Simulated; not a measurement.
# What other settings do to the phonons of Y2NF2 monolayer

Which inputs matter for the phonons of Y2NF2 monolayer, and which break the run?

Main program and level: unnamed code; DFT PBE, scalar-relativistic, plane waves, PAW; PAW set soft_1.

**1. The starting structure**

The cell holds 5 atoms: 1 N, 2 Y and 2 F. Cell: a = 3.464 Å, b = 3.464 Å, c = 33.200 Å, α = 90.0°, β = 90.0°, γ = 120.0°. Vacuum lies along c.

**2. Linear response at the zone centre**

The cell comes from relaxations at this level that are not shown. The zone centre comes first: it holds the modes that light can see, as far as symmetry allows. No field response is asked, since the mesh shows no gap.

Contents of input.yaml:

```yaml
crystal:
  lattice:
    - [3.463795817, 0.0, 0.0]
    - [-1.7318979085, 2.999735171, 0.0]
    - [0.0, 0.0, 33.2]
  atoms:
    - { symbol: "N", position: [0.0, 0.0, 0.3012048193] }
    - { symbol: "Y", position: [0.3333333333, 0.6666666667, 0.3412913155] }
    - { symbol: "Y", position: [0.6666666667, 0.3333333333, 0.2611183231] }
    - { symbol: F, position: [0.6666666667, 0.3333333333, 0.3789463523] }
    - { symbol: F, position: [0.3333333333, 0.6666666667, 0.2234632863] }
  periodic: [true, true, false]
kpoints:
  mp_grid: { grid: [12, 12, 1] }
hamiltonian:
  xc: pbe
  pseudopotentials: { kind: paw, paw: { folder: soft_1 } }
scf:
  occupations: { method: methfessel_paxton, width: 0.2 }
output:
  eigenvalues: true
phonons:
  method: dfpt
```

Launch:

```
$ dft run input.yaml --threads 8 --pin off --max-ram 16384MiB --backend cpu --events-out ev --progress --plain --runs-dir out
```

Numbers of over 12 decimals in the logs are rounded to 6 here.

Output:

```text
Warning: crystal.symmetry: narrowed to the stabiliser of the run's FFT grids — unitary ops 12 → 6. A phonons.method: dfpt run fills in the rows of the dynamical matrix that it does not solve by its symmetry operations, which is exact only for operations that map its FFT grids onto themselves: filled in by any other, the frequencies could depend on the order in which like atoms are typed, or, by more than the grids' own error, on where the crystal sits among the grids' points. Excluded: 6 operations. The run can therefore solve more perturbations, solve them on more k-points, or both, and cost more. [rest of the remark cut]
Engine: dft, aarch64-unknown-linux-gnu
Pseudopotentials: kind: paw
Pseudopotential: N, paw, valence charge 5, recommended cutoff 420 eV (normal), soft_1/N.paw
Pseudopotential: Y, paw, valence charge 11, recommended cutoff 420 eV (normal), soft_1/Y.paw
Pseudopotential: F, paw, valence charge 7, recommended cutoff 420 eV (normal), soft_1/F.paw
Functional definition: PBE
  parameter kappa = 0.804
  parameter beta = 0.066725
  exchange = pbe_x(kappa = kappa, mu = beta*pi^2/3)
  correlation = pbe_c(beta = beta)
Crystal: 5 atoms, lattice volume = 344.964 Å³
Basis set: ecut = 420 eV, 6729 PW (Γ), exchange–correlation on 48×48×450 points (8 copies of the dense FFT grid, shifted against one another)
Bands: 26, of which v1, the nominal top of the filled ones, is band 21 counted from 1 (20 counted from 0)
Symmetry: 12 space group operations
k-points: 43 of 144 (irreducible under 2 space group operations, time reversal used)
Non-local potential: N, projectors of the file, l = 0: 2, l = 1: 2, l = 2: 1
Non-local potential: Y, projectors of the file, l = 0: 3, l = 1: 2, l = 2: 2, l = 3: 1
Non-local potential: F, projectors of the file, l = 0: 2, l = 1: 2, l = 2: 1
PAW form: soft (Blöchl's): semilocal exchange-correlation on the pseudo side does not see the compensation charge
PAW one-centre angular grid: N, 110 points (default); XC on 64 Gauss nodes
PAW one-centre angular grid: Y, 590 points (default); XC on 64 Gauss nodes
PAW one-centre angular grid: F, 110 points (default); XC on 64 Gauss nodes
Initial density: superposition of atomic densities (neutral atoms: chi_scale 0, normalization atom)
Initial wavefunctions: pseudopotential atomic-orbital guess
Functional: x = pbe(κ = 0.804, μ = 0.219515), c = pbe(β = 0.066725)
SCF iter   1: F=—  HF=-9711.264007 eV  |F-HF|=—  |Δ(HF+E_count)|=         —  Δρ=5.84e-2  dr2=1.77e1  ethr=3.10e-3  ⟨swp⟩=10.4  Hψ=7682  notcnv=0
preconditioner: auto → LDOS  [metal: Δε(μ)=0.103 eV  Ē_g=10.786 eV  σ=0.200 eV  W_gap=0.39  n_scr=20 (ndim 8)  ℏωp=9.2 eV  f_vac=0.745  D(μ)=1.52/eV (n_scr^D=8)  β→1.0]
SCF iter   2: F=—  HF=-9715.574031 eV  |F-HF|=—  |Δ(HF+E_count)|=    4.31e0  S|Δr|=    0.00e0  Δρ=1.06e-1  dr2=4.43e1  ethr=3.10e-3  ⟨swp⟩=9.9  Hψ=4577  notcnv=0  defer=62  recentre
SCF iter   3: F=—  HF=-9706.790856 eV  |F-HF|=—  |Δ(HF+E_count)|=    8.78e0  S|Δr|=    0.00e0  Δρ=1.05e-2  dr2=9.69e-1  ethr=3.10e-3  ⟨swp⟩=6.8  Hψ=4138  notcnv=0  defer=38
SCF iter   4: F=—  HF=-9706.605072 eV  |F-HF|=—  |Δ(HF+E_count)|=   1.86e-1  S|Δr|=    0.00e0  Δρ=5.75e-3  dr2=9.83e-2  ethr=2.36e-3  ⟨swp⟩=5.0  Hψ=2474  notcnv=0  defer=47
SCF iter   5: F=—  HF=-9706.593417 eV  |F-HF|=—  |Δ(HF+E_count)|=   1.17e-2  S|Δr|=    0.00e0  Δρ=1.75e-3  dr2=1.22e-2  ethr=2.40e-4  ⟨swp⟩=3.4  Hψ=2726  notcnv=0  defer=40
SCF iter   6: F=—  HF=-9706.591353 eV  |F-HF|=—  |Δ(HF+E_count)|=   2.06e-3  S|Δr|=    0.00e0  Δρ=4.70e-4  dr2=1.00e-3  ethr=2.97e-5  ⟨swp⟩=3.5  Hψ=2309  notcnv=0  defer=40
SCF iter   7: F=—  HF=-9706.591477 eV  |F-HF|=—  |Δ(HF+E_count)|=   1.23e-4  S|Δr|=    0.00e0  Δρ=1.48e-4  dr2=1.01e-4  ethr=2.45e-6  ⟨swp⟩=2.8  Hψ=2198  notcnv=0  defer=40
SCF iter   8: F=—  HF=-9706.591477 eV  |F-HF|=—  |Δ(HF+E_count)|=   4.85e-7  S|Δr|=    0.00e0  Δρ=3.33e-5  dr2=5.79e-6  ethr=2.47e-7  ⟨swp⟩=3.2  Hψ=2214  notcnv=0  defer=40
SCF iter   9: F=—  HF=-9706.591485 eV  |F-HF|=—  |Δ(HF+E_count)|=   7.67e-6  S|Δr|=    0.00e0  Δρ=8.04e-6  dr2=1.96e-7  ethr=1.41e-8  ⟨swp⟩=3.3  Hψ=2443  notcnv=0  defer=40
SCF iter  10: F=—  HF=-9706.591480 eV  |F-HF|=—  |Δ(HF+E_count)|=   5.21e-6  S|Δr|=    0.00e0  Δρ=1.39e-6  dr2=5.96e-9  ethr=4.78e-10  ⟨swp⟩=3.3  Hψ=2405  notcnv=0  defer=40
SCF iter  11: F=—  HF=-9706.591480 eV  |F-HF|=—  |Δ(HF+E_count)|=   2.45e-8  S|Δr|=    0.00e0  Δρ=5.13e-7  dr2=9.55e-10  ethr=1.45e-11  ⟨swp⟩=3.5  Hψ=2495  notcnv=0  defer=40
SCF iter  12: F=—  HF=-9706.591480 eV  |F-HF|=—  |Δ(HF+E_count)|=  7.39e-10  S|Δr|=    0.00e0  Δρ=7.52e-8  dr2=1.27e-11  ethr=2.33e-12  ⟨swp⟩=3.1  Hψ=2138  notcnv=0  defer=40
SCF iter  13: F=-9706.591480 eV  HF=-9706.591480 eV  |F-HF|=4.37e-11  |Δ(HF+E_count)|=  1.87e-10  S|Δr|=    0.00e0  Δρ=4.92e-8  dr2=5.61e-12  ethr=1.00e-12  ⟨swp⟩=25.8  Hψ=12168  notcnv=0
SCF 1 converged in 13 iterations: F = -9706.591480 eV  dr2 = 5.61e-12
  greatest PAW one-centre occupation: 0.993 electrons in one spin orbital (limit 2), on the Y atom at site 2 (counted from 0), in its partial waves of l = 0
DFPT response loops at Γ: preconditioner auto → none (partly filled bands, converged f_vac=0.768); β = 0.50; Broyden in place of MSR1
SCF converged after 13 iterations
Stability not checked: this state was not tested for a lower state beside it, because cold or Methfessel-Paxton smearing, or corrected tetrahedra, fill the levels in a way that the test cannot read (fill_not_monotonic; see scf.lower_state_search)
Free energy (F): -9706.591480 eV
Harris-Foulkes:  -9706.591480 eV  (|F-HF|=4.37e-11)
Internal energy: -9706.592079 eV  (E = F + TS)
E sigma→0 (E₀):  -9706.591630 eV
Entropy (-TS):   0.000599 eV (0.120 meV/atom)
Fermi energy:    -3.161177 eV
--- Per-component energies (eV) ---
  E_band       = -823.118556
  E_kinetic    = 1161.209070
  E_local      = -92587.964589  (includes V_loc(G=0)·N_el)
  E_nonlocal   = 261.053903
  E_hartree    = 45636.579010
  E_xc         = -575.441847
  E_vxc        = -690.073493  (∫ρ·V_xc dr)
  E_paw        = -6168.121509  (= ΣΔE_a)
  E_vpaw       = -240.503699  (= ΣTr[D̂ρ^β])
  E_aug_tail   = 0.002320  (compensation charges beyond the density's cutoff)
  E_ewald      = 42566.091565
  E_smearing   = 0.000599  (= −TS)
  E_closure    = 0.000000  (closes the sum)
  Σ components = -9706.591480   (vs F -9706.591480, Δ=0.00e0)
--- Band table (eV; the first three rows and the last of 43) ---
  k-point 0: bands = [... 17 lower, -7.6275, -6.7277, -6.7277, -2.0711, -1.7787 (-1.7787°), -1.7787 (-1.7787°), -1.7187 (-1.7187°), -1.3975, ... 1 higher]
  k-point 1: bands = [... 17 lower, -7.5661, -6.8624, -6.7425, -2.1095, -1.8703 (-1.8703°), -1.6877 (-1.6877°), -1.6451 (-1.6451°), -1.2544, ... 1 higher]
  k-point 2: bands = [... 17 lower, -7.4316, -7.1442, -6.7731, -2.6875, -1.6658, -1.3079 (-1.3079°), -1.2597 (-1.2597°), -1.0132, ... 1 higher]
  k-point 42: bands = [... 17 lower, -7.5545, -7.2423, -7.0595, -2.3950, -2.3291, -0.3135, -0.0226, 0.3608, ... 1 higher]
  ° read free of the cell's end (the report's vacuum.weakly_bound_levels)
--- Phonons (Γ-DFPT): 10 representative perturbations + reference, on 43 of 144 k-points (Σ response iterations 51) ---
  ASR residual: 7.752e-5 → 0.000e0 eV/Å²; symmetrization residual: 9.614e-6 eV/Å²
  The last average, over the group as it would stand without the narrowing to the FFT grids, took up to 9.134e-7 eV/Å² of the zone centre's force constants
  ASR residual per site (eV/Å²): 2.15e-5 1.48e-5 1.66e-5 7.75e-5 7.31e-5
  Γ frequencies (cm⁻¹): 0.00 0.00 0.00 124.69 124.69 202.65 235.30 235.30 242.19 242.19 357.87 383.87 438.67 438.67 450.01
  non-analytic LO–TO correction: not included (Born effective charges unavailable; polar crystals: no LO–TO splitting at Γ)
```

It took 70 s on 8 threads of Arm Neoverse V2, shared host; peak memory 1.8 GiB.

In the SCF lines HF is the Harris–Foulkes energy and dr2 the Hartree energy of the density residual, in eV; the loop may stop once dr2 is under the threshold and the program's other checks hold. Hψ counts applications of the Hamiltonian.

Numbers from this step:

* gap on the k-mesh: 0 eV
* sum-rule residual before enforcement: 7.75e-5 eV/Å²
* point group: -3m
* area per atom: 2.078 Å²
* highest optical mode at the zone centre (no LO-TO term): 450.0 cm⁻¹
* lowest optical zone-centre mode: 124.7 cm⁻¹

Patterns of degenerate modes are one choice out of their space. Modes at Γ, with each element's share of the kinetic energy:

```csv
mode,frequency (cm⁻¹),symmetry,N %,Y %,F %
1,0.0,acoustic,6,77,17
2,0.0,acoustic,6,77,17
3,0.0,acoustic,6,77,17
4,124.7,Eg,0,80,20
5,124.7,Eg,0,80,20
6,202.7,A1g,0,67,33
7,235.3,Eg,0,20,80
8,235.3,Eg,0,20,80
9,242.2,Eu,0,16,83
10,242.2,Eu,0,16,83
11,357.9,A2u,16,8,76
12,383.9,A1g,0,33,67
13,438.7,Eu,94,6,0
14,438.7,Eu,94,6,0
15,450.0,A2u,78,14,8
```

Displacements in mode 4 (124.7 cm⁻¹), the largest set to 1:
```
N1   0.00  0.00  0.00
Y2  -0.05 -0.92  0.00
Y3   0.05  0.92  0.00
F4  -0.05 -1.00  0.00
F5   0.05  1.00  0.00
```

Displacements in mode 6 (202.7 cm⁻¹), the largest set to 1:
```
N1   0.00  0.00  0.00
Y2   0.00  0.00 -0.66
Y3   0.00  0.00  0.66
F4   0.00  0.00 -1.00
F5   0.00  0.00  1.00
```

Before it was imposed, the acoustic sum rule was missed by 7.8e-5 eV/Å². Small misses are needed for a sound result but don't prove that mesh and cutoff are converged. The lowest optical mode is real, 125 cm⁻¹.

**3. The dispersion**

Stability and thermal properties need the whole zone. Linear response on a 6×6×1 q mesh gives force constants as far as a supercell of that size would.

input.yaml, as its differences from that of step 2:

```diff
@@ -23 +23,10 @@
   method: dfpt
+  qmesh: [6, 6, 1]
+  temperatures: { t_max: 1000, t_step: 50 }
+  qpath:
+    path:
+      - [0.0, 0.0, 0.0]
+      - [0.5, 0.0, 0.0]
+      - [0.33333333, 0.33333333, 0.0]
+      - [0.0, 0.0, 0.0]
+    npoints: 10
```

Output:

```text
[...]
Crystal: 5 atoms, lattice volume = 344.964 Å³
Basis set: ecut = 420 eV, 6729 PW (Γ), exchange–correlation on 48×48×450 points (8 copies of the dense FFT grid, shifted against one another)
Bands: 26, of which v1, the nominal top of the filled ones, is band 21 counted from 1 (20 counted from 0)
Symmetry: 12 space group operations
k-points: 19 of 144 (irreducible under 6 space group operations, time reversal used)
[...]
SCF iter   1: F=—  HF=-9711.263756 eV  |F-HF|=—  |Δ(HF+E_count)|=         —  Δρ=5.84e-2  dr2=1.77e1  ethr=3.10e-3  ⟨swp⟩=10.3  Hψ=3372  notcnv=0
[...]
SCF iter  13: F=-9706.591480 eV  HF=-9706.591480 eV  |F-HF|=1.00e-10  |Δ(HF+E_count)|=  1.69e-10  S|Δr|=    0.00e0  Δρ=6.10e-8  dr2=8.92e-12  ethr=1.00e-12  ⟨swp⟩=26.0  Hψ=5407  notcnv=0
SCF 1 converged in 13 iterations: F = -9706.591480 eV  dr2 = 8.92e-12
[...]
phonons: the bands overlap, so this run is a metal and interpolates without the dipole-dipole term. If the crystal is really an insulator or semiconductor, its LO-TO splitting is missing
NSCF: frozen V_eff on 19 k-points
[...]
DFPT response loops at q = (0, 0, 0) (fractional): preconditioner auto → none (partly filled bands, converged f_vac=0.768); β = 0.50; Broyden in place of MSR1
[...]
SCF converged after 13 iterations
[...]
Free energy (F): -9706.591480 eV
[...]
Internal energy: -9706.592079 eV  (E = F + TS)
E sigma→0 (E₀):  -9706.591630 eV
Entropy (-TS):   0.000599 eV (0.120 meV/atom)
Fermi energy:    -3.161177 eV
[...]
--- Band table (eV; the first three rows and the last of 19) ---
  k-point 0: bands = [... 17 lower, -7.6275, -6.7277, -6.7277, -2.0711, -1.7787 (-1.7787°), -1.7787 (-1.7787°), -1.7187 (-1.7187°), -1.3975, ... 1 higher]
  k-point 1: bands = [... 17 lower, -7.5661, -6.8624, -6.7425, -2.1095, -1.8703 (-1.8703°), -1.6877 (-1.6876°), -1.6451 (-1.6451°), -1.2544, ... 1 higher]
  k-point 2: bands = [... 17 lower, -7.4316, -7.1442, -6.7731, -2.6875, -1.6658, -1.3079 (-1.3079°), -1.2597 (-1.2597°), -1.0132, ... 1 higher]
  k-point 18: bands = [... 17 lower, -7.4668, -7.4668, -7.0406, -1.8629, -1.4385, -1.4385, -0.2953, 0.7707, ... 1 higher]
  ° read free of the cell's end (the report's vacuum.weakly_bound_levels)
--- Phonons (Γ-DFPT): 10 representative perturbations + reference (Σ response iterations 46) ---
  ASR residual: 9.631e-5 → 0.000e0 eV/Å²; symmetrization residual: 4.380e-6 eV/Å²
[...]
ASR residual per site (eV/Å²): 9.63e-5 1.52e-5 1.56e-5 8.71e-5 8.71e-5
[...]
--- Phonons (arbitrary-q DFPT): 7 irreducible q on the 6×6×1 mesh ---
  q = [0.0000, 0.0000, 0.0000] (star 1, of the zone-centre solve; hermiticity 4.63e-7, symmetrization 1.22e-13, taken by the last average 4.82e-8): -0.00 0.00 0.00 124.69 124.69 202.65 235.30 235.30 242.19 242.19 357.87 383.87 438.67 438.67 450.01
  q = [0.0000, 0.1667, 0.0000] (star 6, 15 solved perturbations on 78 of 144 k-point pairs; hermiticity 4.65e-7, symmetrization 1.15e-10, taken by the last average 1.13e-7): 40.66 68.29 105.09 133.35 149.32 196.11 231.88 236.27 238.83 240.41 334.74 336.52 423.93 433.49 437.73
[...]
q = [0.1667, 0.1667, 0.0000] (star 6, 10 solved perturbations in 1110 linear systems a pass and spin channel, the states on 144 of 144 k-point pairs; hermiticity 3.51e-7, symmetrization 1.57e-10, taken by the last average 2.80e-7): 89.65 112.18 135.91 153.32 173.29 188.76 227.37 237.95 238.24 243.84 312.73 320.20 405.21 423.58 430.50
[...]
sum rule: each row above includes the acoustic sum rule's correction from the zone centre's row sums; it moved no ω² by more than (1.37 cm⁻¹)²
  mesh force constants: q→R imaginary residual 9.13e-19; ASR residual 9.631e-5 → 0.000e0 eV/Å²; symmetrization residual 1.243e-14 eV/Å²
  interpolated dispersion: 31 rows × 15 modes
  density of states and harmonic sums: on the 24×24×1 q-mesh, interpolated from the force constants of a 6×6×1 supercell (no non-analytic term)
  largest difference from the sums on the solved wave vectors: F 2.65e-2 eV, S 3.32e-5 and C_V 6.73e-6 eV/K
  zero-point energy: 0.232194 eV/cell   skipped modes (ω ≤ 0): 3   left out of the sums: 3.47e-4 of the cell's modes: C_V's classical limit lies that fraction below 3 k_B per atom; for a crystal, a wire or a layer, F and S can be off by more, and a phonons.interpolated_qmesh denser along its periods is the remedy for the sampling
```

It took 14 min on 8 threads; peak memory 3.2 GiB.

This step gave:

```
sum-rule residual before enforcement                       : 9.63e-5 eV/Å²
lowest frequency on the path                               : 0 cm⁻¹
highest frequency on the path or at a solved wavevector    : 450.0 cm⁻¹
mean frequency                                             : 249.7 cm⁻¹
lowest mode on the q mesh (acoustic modes at Γ apart)      : 40.66 cm⁻¹
zero-point energy per atom                                 : 46.44 meV
heat capacity at 300 K                                     : 21.84 J/(mol atoms K)
vibrational entropy at 300 K                               : 24.76 J/(mol atoms K)
edges of the widest gap between branches, on path and mesh : 247.8, 296.4 cm⁻¹
```

Frequencies (cm⁻¹) solved at each irreducible wavevector; negative means imaginary. Frequencies by wavevector, by row:

```csv
q in reciprocal lattice units,star,mode 1,mode 2,mode 3,mode 4,mode 13,mode 14,mode 15
0 0 0,1,0,0,0,124.7,438.7,438.7,450
0 0.1667 0,6,40.7,68.3,105.1,133.3,423.9,433.5,437.7
0 0.3333 0,6,107.3,121.3,138.4,151,397.6,421,430.8
0 -0.5 0,3,144.8,149.3,160.1,161.1,415.4,429.5,440.3
0.1667 0.1667 0,6,89.7,112.2,135.9,153.3,405.2,423.6,430.5
0.1667 0.3333 0,12,139.6,145.6,159.6,171.7,412.4,419.4,430.7
0.3333 0.3333 0,2,161.8,161.8,178.6,179.2,417.8,430.4,430.4
```

Symmetry leaves 7 wavevectors to solve. The lowest mode among them, the acoustic zeros apart, lies at q = (0, 0.167, 0) and is real, 40.7 cm⁻¹.

(Continued in part 2 of 2.)

[Logs are printed without paths, hosts, clocks, repeated set-up lines and the standing remarks that a program may print on its own settings, such as how far it seeks lower states.]

[Hosts, paths, dates, database ids (printed as entryN), source tags and the programs' standing remarks are cut or masked in the printed files.]
